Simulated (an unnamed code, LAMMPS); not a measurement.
# Liquid hydrogen fluoride at 293 K (108 atoms) in motion

Aim: follow liquid hydrogen fluoride at 293 K (108 atoms) for a short time with forces from DFT, then look at structure and electrons in the last frame.

Calculated with the unnamed code; Kohn-Sham DFT, PBE, PAW (set soft_2), plane waves.

**1. Starting point**

The cell holds 108 atoms: 54 F and 54 H. Cell: a = 12.108 Å, b = 12.108 Å, c = 12.108 Å, α = 90.0°, β = 90.0°, γ = 90.0°. 54 hydrogen fluoride placed at random, at 1.01 g/cm³; overlaps pushed apart, then 10 ps at 393 K with a harmonic two-site HF with charges of 0.5 e and a 12-6 site on F. Snapshot after 20 ps at 293 K and fixed volume.

Limits known from the start: The network of bonds at the start is that of the classical potential that made the cell, and needn't be the one that DFT or experiment would give. The Brillouin zone is sampled at Γ only, in a cell whose shortest periodic width is 12 Å.

**2. Making the structure**

A classical potential supplies the starting structure, since it reaches far longer times than DFT.

This step: classical MD, a harmonic two-site HF with charges of 0.5 e and a 12-6 site on F (LAMMPS 22 Jul 2025 - Update 4).

Input file in.lmp:

```
# liquid hydrogen fluoride
units real
atom_style full
boundary p p p
bond_style harmonic
angle_style harmonic
dihedral_style opls
improper_style harmonic
special_bonds lj 0 0 0.5 coul 0 0 0.75
read_data data.lmp
neigh_modify delay 0 every 1 check yes one 4000
comm_modify cutoff 12.0
timestep 0.5
thermo_style custom step time temp pe press density
thermo_modify norm yes
# push overlapping molecules apart
pair_style soft 2.6
pair_coeff * * 0.0
variable a equal ramp(1,60)
fix ad all adapt 1 pair soft a * * v_a
velocity all create 393 627396 mom yes dist gaussian
fix lim all nve/limit 0.03
fix lan all langevin 393 393 50 627397 zero yes
thermo 1000
run 3000 post no
unfix ad
pair_style lj/cut/coul/long 9.0
pair_modify mix arithmetic tail yes
pair_coeff 1 1 0.1200 2.8300   # F
pair_coeff 2 2 0.0000 1.0000   # H
kspace_style pppm 1.0e-4
thermo 100
minimize 1e-5 1e-3 300 3000
reset_timestep 0
# [... 14 lines left out ...]
compute msd all msd com yes
thermo 5000
fix md all nvt temp 293 293 100
run 20000 post no
print "== T293: mean square displacement over the hold $(c_msd[4]:%.2f) A^2"
unfix md
uncompute msd
write_dump all custom T293.dump id type xs ys zs modify sort id
```

The run is started by

```sh
$ lmp -in in.lmp -log none -nocite
```

Numbers of over 12 decimals in the logs are rounded to 6 here.

Output:

```text
LAMMPS (22 Jul 2025 - Update 4)
Reading data file ...
  orthogonal box = (0 0 0) to (12.10814 12.10814 12.10814)
  108 atoms
  orthogonal box = (0 0 0) to (12.10814 12.10814 12.10814)
  54 bonds
   Step          Time           Temp          PotEng         Press         Density
         0   0              393            0.18321449    -11746.905      1.0106004
      1000   500            425.24401      0.32015866     6006.9413      1.0106004
      2000   1000           404.10732      0.40710759     14759.407      1.0106004
      3000   1500           366.26065      0.30460083     10835.598      1.0106004
PPPM initialization ...
  G vector (1/distance) = 0.30609784
  grid = 8 8 8
  estimated relative force accuracy = 2.9406139e-05
   Step          Time           Temp          PotEng         Press         Density
      3000   1500           366.26065     -0.35727699     6323.0694      1.0106004
      3100   1550           366.26065     -5.7767866     -1329.3167      1.0106004
      3200   1600           366.26065     -6.1348076      2778.4866      1.0106004
      3252   1626           366.26065     -6.2058974      2109.6755      1.0106004
Minimization stats:
  Stopping criterion = energy tolerance
  Energy initial, next-to-last, final =
    -0.357276994206482  -6.20583592738391  -6.20589740731697
  Force two-norm initial, final = 319.8598 4.4660594
  Iterations, force evaluations = 252 478
   Step          Time           Temp          PotEng         Press         Density
         0   0              393           -6.2058974      2329.2943      1.0106004
      1000   500            395.84747     -4.9602911     -596.84549      1.0106004
      2000   1000           356.27037     -5.2195587      1499.4161      1.0106004
   Step          Time           Temp          PotEng         Press         Density
      2000   1000           356.27037     -5.2195587      1499.4161      1.0106004
[... 5 lines left out ...]
   Step          Time           Temp          PotEng         Press         Density
[... 4 lines left out ...]
   Step          Time           Temp          PotEng         Press         Density
[... 2 lines left out ...]
     25000   24000          297.98518     -5.8626763      2721.9287      1.0106004
     30000   29000          286.45124     -5.8287116     -3586.9766      1.0106004
     35000   34000          279.56579     -5.9191849      3890.7929      1.0106004
     37000   36000          330.64351     -5.8660622      6085.3282      1.0106004
== T293: mean square displacement over the hold 81.73 A^2
```

The input also reads data.lmp (atoms, bonds and types; not printed here).

**3. Single point at the start**

The forces at the start show how far the geometry lies from a minimum of this functional.

Input file input.yaml:

```yaml
crystal:
  lattice:
    - [12.10814, 0.0, 0.0]
    - [0.0, 12.10814, 0.0]
    - [0.0, 0.0, 12.10814]
  atoms:
    - { symbol: F, position: [0.80505, 0.18009, 0.82102] }
    - { symbol: H, position: [0.87931, 0.18275, 0.83744] }
    - { symbol: F, position: [0.44248, 0.37823, 0.62378] }
    - { symbol: H, position: [0.39848, 0.38381, 0.68969] }
    - { symbol: F, position: [0.26842, 0.33289, 0.96004] }
    - { symbol: H, position: [0.27318, 0.34632, 0.0379] }
    - { symbol: F, position: [0.38082, 0.10513, 0.15913] }
    - { symbol: H, position: [0.31571, 0.05606, 0.16143] }
    - { symbol: F, position: [0.14099, 0.20627, 0.53103] }
    - { symbol: H, position: [0.18153, 0.16824, 0.58574] }
    - { symbol: F, position: [0.75265, 0.5177, 0.66212] }
    - { symbol: H, position: [0.8279, 0.51669, 0.64024] }
    - { symbol: F, position: [0.87071, 0.49394, 0.27244] }
    - { symbol: H, position: [0.87059, 0.55712, 0.31746] }
    - { symbol: F, position: [0.18293, 0.74606, 0.89645] }
    - { symbol: H, position: [0.16345, 0.66993, 0.91382] }
    - { symbol: F, position: [0.8718, 0.78342, 0.51813] }
    - { symbol: H, position: [0.81677, 0.82478, 0.55434] }
    - { symbol: F, position: [0.24256, 0.92071, 0.57757] }
    - { symbol: H, position: [0.32111, 0.89954, 0.57317] }
    - { symbol: F, position: [0.00449, 0.96474, 0.41696] }
    - { symbol: H, position: [0.02536, 0.88987, 0.4094] }
    - { symbol: F, position: [0.87758, 0.29171, 0.40724] }
    - { symbol: H, position: [0.92842, 0.23333, 0.40991] }
    - { symbol: F, position: [0.74942, 0.40509, 0.48354] }
    - { symbol: H, position: [0.81192, 0.36988, 0.44882] }
    - { symbol: F, position: [0.1328, 0.56779, 0.93608] }
    - { symbol: H, position: [0.097, 0.49775, 0.92738] }
    - { symbol: F, position: [0.13892, 0.55198, 0.59116] }
    - { symbol: H, position: [0.18426, 0.49217, 0.56587] }
    - { symbol: F, position: [0.58947, 0.89327, 0.40432] }
    - { symbol: H, position: [0.54288, 0.9069, 0.33861] }
    - { symbol: F, position: [0.5253, 0.91498, 0.23656] }
    - { symbol: H, position: [0.52581, 0.90463, 0.15705] }
    - { symbol: F, position: [0.85454, 0.3481, 0.94193] }
    - { symbol: H, position: [0.78355, 0.34965, 0.98771] }
    - { symbol: F, position: [0.90708, 0.98193, 0.70706] }
    - { symbol: H, position: [0.98336, 0.9837, 0.70242] }
    - { symbol: F, position: [0.71247, 0.89425, 0.54962] }
    - { symbol: H, position: [0.65022, 0.90901, 0.50056] }
    - { symbol: F, position: [0.60469, 0.4597, 0.75898] }
    - { symbol: H, position: [0.6639, 0.48547, 0.70812] }
    - { symbol: F, position: [0.21464, 0.01845, 0.15244] }
    - { symbol: H, position: [0.13916, 0.02024, 0.13243] }
    - { symbol: F, position: [0.24268, 0.35145, 0.16009] }
    - { symbol: H, position: [0.27027, 0.32652, 0.23043] }
    - { symbol: F, position: [0.37867, 0.50886, 0.04301] }
    - { symbol: H, position: [0.41838, 0.49238, 0.9707] }
    - { symbol: F, position: [0.93887, 0.52761, 0.59779] }
    - { symbol: H, position: [0.0172, 0.53546, 0.61151] }
    - { symbol: F, position: [0.43445, 0.86257, 0.55875] }
    - { symbol: H, position: [0.4614, 0.7928, 0.53005] }
    - { symbol: F, position: [0.98601, 0.194, 0.8592] }
    - { symbol: H, position: [0.05667, 0.16037, 0.86918] }
    - { symbol: F, position: [0.15999, 0.10442, 0.86823] }
    - { symbol: H, position: [0.18824, 0.02916, 0.88024] }
    - { symbol: F, position: [0.03821, 0.04529, 0.07595] }
    - { symbol: H, position: [0.98423, 0.10232, 0.09408] }
    - { symbol: F, position: [0.09089, 0.94875, 0.67408] }
    - { symbol: H, position: [0.1575, 0.93109, 0.63166] }
    - { symbol: F, position: [0.26786, 0.12039, 0.642] }
    - { symbol: H, position: [0.331, 0.13629, 0.68441] }
    - { symbol: F, position: [0.62883, 0.55078, 0.4763] }
    - { symbol: H, position: [0.6758, 0.48619, 0.48228] }
    - { symbol: F, position: [0.92263, 0.18449, 0.10033] }
    - { symbol: H, position: [0.92942, 0.25337, 0.14696] }
    - { symbol: F, position: [0.43222, 0.15642, 0.72599] }
    - { symbol: H, position: [0.49746, 0.17462, 0.76582] }
    - { symbol: F, position: [0.53787, 0.8486, 0.05272] }
    - { symbol: H, position: [0.59389, 0.83088, 0.9983] }
    - { symbol: F, position: [0.21136, 0.38155, 0.56551] }
    - { symbol: H, position: [0.19058, 0.31018, 0.53481] }
    - { symbol: F, position: [0.47144, 0.48189, 0.88446] }
    - { symbol: H, position: [0.53522, 0.48036, 0.83699] }
    - { symbol: F, position: [0.47474, 0.28552, 0.46741] }
    - { symbol: H, position: [0.47126, 0.3255, 0.53821] }
    - { symbol: F, position: [0.06231, 0.77931, 0.40229] }
    - { symbol: H, position: [0.09946, 0.71528, 0.37011] }
    [... 24 atom lines left out ...]
    - { symbol: F, position: [0.3168, 0.36065, 0.78076] }
    - { symbol: H, position: [0.28619, 0.34901, 0.84712] }
    - { symbol: F, position: [0.3428, 0.30249, 0.32057] }
    - { symbol: H, position: [0.39991, 0.28236, 0.37224] }
    - { symbol: F, position: [0.99088, 0.14952, 0.39824] }
    - { symbol: H, position: [0.00702, 0.07134, 0.40214] }
kpoints:
  mp_grid: { grid: [1, 1, 1] }
hamiltonian:
  xc: pbe
scf:
  occupations: { method: fermi_dirac, width: 0.025 }
output:
  forces: true
```

The run is started by

```sh
$ dft run input.yaml --threads 4 --pin off --max-ram 8192MiB --backend cpu --events-out ev --progress --plain --runs-dir out
```

Output:

```text
Engine: dft, aarch64-unknown-linux-gnu
Pseudopotentials: kind: paw
Pseudopotential: F, paw, valence charge 7, recommended cutoff 420 eV (normal), F.paw
Pseudopotential: H, paw, valence charge 1, recommended cutoff 420 eV (normal), H.paw
[... 5 lines on functional and potentials left out ...]
Crystal: 108 atoms, lattice volume = 1775.139 Å³
Basis set: ecut = 420 eV, 34697 PW (Γ), exchange–correlation on 162×162×162 points (8 copies of the dense FFT grid, shifted against one another)
Bands: 324, of which v1, the nominal top of the filled ones, is band 216 counted from 1 (215 counted from 0)
Symmetry: 1 space group operations
Space group: P1 (ITA 1), of the structure as read, at distance tolerance 1.2e-4 Å
k-points: 1
[... 5 lines on functional and potentials left out ...]
Initial density: superposition of atomic densities (neutral atoms: chi_scale 0, normalization atom), corrected by the library's trained network
Initial wavefunctions: pseudopotential atomic-orbital guess
Functional: x = pbe(κ = 0.804, μ = 0.219515), c = pbe(β = 0.066725)
SCF iter   1: F=—  HF=-44518.208163 eV  |F-HF|=—  |Δ(HF+E_count)|=         —  Δρ=4.05e-3  dr2=2.51e-1  ethr=1.77e-3  ⟨swp⟩=6.0  Hψ=1354  notcnv=0  defer=57
preconditioner: auto → Resta (q_TF=auto, 2.156 Å⁻¹)  ε∞=1.9  [insulator: Δε(μ)=7.368 eV  Ē_g=19.755 eV  σ=0.025 eV  W_gap=1.00  n_scr=304 (ndim 8)  ℏωp=18.3 eV  f_vac=0.508  D(μ)=0.00/eV (n_scr^D=0)  ε∞_Penn≈1.9]
SCF iter   2: F=—  HF=-44518.126722 eV  |F-HF|=—  |Δ(HF+E_count)|=   8.14e-2  Δρ=1.74e-3  dr2=5.48e-2  ethr=5.81e-5  ⟨swp⟩=2.0  Hψ=516  notcnv=0  defer=101
SCF iter   3: F=—  HF=-44518.124024 eV  |F-HF|=—  |Δ(HF+E_count)|=   2.70e-3  Δρ=6.89e-4  dr2=1.13e-2  ethr=1.27e-5  ⟨swp⟩=2.0  Hψ=404  notcnv=0  defer=27
automatic band count: iteration 3 solves 250 bands in place of 324: the levels show a gap, and the empty bands left out lie too high to hold charge; the band table lists the bands solved (type scf.n_extra_bands for more)
SCF iter   4: F=—  HF=-44518.121825 eV  |F-HF|=—  |Δ(HF+E_count)|=   2.20e-3  Δρ=2.51e-4  dr2=1.12e-3  ethr=2.61e-6  ⟨swp⟩=2.0  Hψ=414  notcnv=0  defer=27
SCF iter   5: F=—  HF=-44518.121491 eV  |F-HF|=—  |Δ(HF+E_count)|=   3.34e-4  Δρ=1.18e-4  dr2=1.74e-4  ethr=2.59e-7  ⟨swp⟩=2.0  Hψ=424  notcnv=0  defer=27
SCF iter   6: F=—  HF=-44518.121467 eV  |F-HF|=—  |Δ(HF+E_count)|=   2.46e-5  Δρ=3.97e-5  dr2=1.86e-5  ethr=4.04e-8  ⟨swp⟩=3.0  Hψ=470  notcnv=0  defer=27
SCF iter   7: F=—  HF=-44518.124091 eV  |F-HF|=—  |Δ(HF+E_count)|=   2.62e-3  Δρ=1.29e-5  dr2=2.32e-6  ethr=4.30e-9  ⟨swp⟩=2.0  Hψ=469  notcnv=0  defer=27
SCF iter   8: F=—  HF=-44518.124093 eV  |F-HF|=—  |Δ(HF+E_count)|=   2.73e-6  Δρ=5.09e-6  dr2=3.05e-7  ethr=5.37e-10  ⟨swp⟩=3.0  Hψ=470  notcnv=0  defer=27
SCF iter   9: F=-44518.124094 eV  HF=-44518.124094 eV  |F-HF|=1.68e-7  |Δ(HF+E_count)|=   5.30e-7  Δρ=1.58e-6  dr2=3.97e-8  ethr=2.31e-11  ⟨swp⟩=5.0  Hψ=899  notcnv=0
SCF 1 converged in 9 iterations: F = -44518.124094 eV  dr2 = 3.97e-8
  greatest PAW one-centre occupation: 0.932 electrons in one spin orbital (limit 2), on the F atom at site 8 (counted from 0), in its partial waves of l = 0
SCF converged after 9 iterations
Free energy (F): -44518.124094 eV
Harris-Foulkes:  -44518.124094 eV  (|F-HF|=1.68e-7)
Internal energy: -44518.124094 eV  (E = F + TS)
E sigma→0 (E₀):  -44518.124094 eV
Fermi energy:    -2.341326 eV
--- Per-component energies (eV) ---
  E_band       = -5682.819041
  E_kinetic    = 11882.074210
  E_local      = -58848.603511  (includes V_loc(G=0)·N_el)
  E_nonlocal   = 4075.272998
  E_hartree    = 23470.910454
  E_xc         = -4753.522342
  E_vxc        = -6097.163508  (∫ρ·V_xc dr)
  E_paw        = -10886.187272  (= ΣΔE_a)
  E_vpaw       = -3636.258350  (= ΣTr[D̂ρ^β])
  E_aug_tail   = 0.056320  (compensation charges beyond the density's cutoff)
  E_ewald      = -9458.124951
  E_smearing   = -0.000000  (= −TS)
  E_closure    = -0.000000  (closes the sum)
  Σ components = -44518.124094   (vs F -44518.124094, Δ=0.00e0)
--- Forces (eV/Å), atoms counted from 1 ---
  atom   1  F     -2.81174416    -0.55954651    -1.07200176
  atom   2  H      2.21162878    -0.06632050     0.53146014
  atom   3  F      0.20303269     1.39360747     1.06147335
  atom   4  H     -0.32344701    -0.46344030     0.20743404
  atom   5  F     -0.38663273    -0.52487181     0.44444127
  atom   6  H     -0.07017204     0.00261932     0.51892530
  atom   7  F      0.12934699    -0.07584898     0.71561876
  atom   8  H      0.17642113     0.65435619    -0.40038272
  atom   9  F     -1.16890118     0.68306968    -1.32678961
  atom  10  H      0.90776912    -0.58790461     0.85517289
  atom  11  F     -0.42959957     0.86320069     0.00113617
  atom  12  H      1.31799841    -0.12407918    -0.20674642
  atom  13  F     -0.59869968    -1.31611894    -1.58737113
  atom  14  H      0.17279371     1.22292928     0.95103076
[...]
atom 107  F      0.95703365     0.23761626    -0.64519338
  atom 108  H     -0.13168351    -0.30591212     0.09242940
  max |Σ_I F_I| component: 4.15e-5 eV/Å
```

Elapsed: 12 s, on 4 threads of Arm Neoverse V2, shared host; peak memory 1.8 GiB; 43 s of CPU time.

The column dr2 measures how far the density is from self-consistency, as an energy; F and HF (Harris–Foulkes) agree once it is small.

The run gave:

```
free energy            : -44518.1241 eV
free energy per atom   : -412.2049 eV/atom
SCF cycles             : 9
r.m.s. force component : 0.8377 eV/Å
longest force          : 4.572 eV/Å
Fermi energy           : -2.341 eV
```

The r.m.s. force component of 0.84 eV/Å sets the starting point.

Length of the force by element:

```csv
element,coordination,atoms,mean length of the force (eV/Å),spread,least,most
F,all,54,1.45,0.798,0.308,4.57
H,all,54,1.03,0.644,0.285,3.49
```

(Continued in part 2 of 3.)

[Logs are printed without paths, hosts, clocks, repeated set-up lines and the standing remarks that a program may print on its own settings, such as how far it seeks lower states.]

[Hosts, paths, dates, database ids (printed as entryN), source tags and the programs' standing remarks are cut or masked in the printed files.]
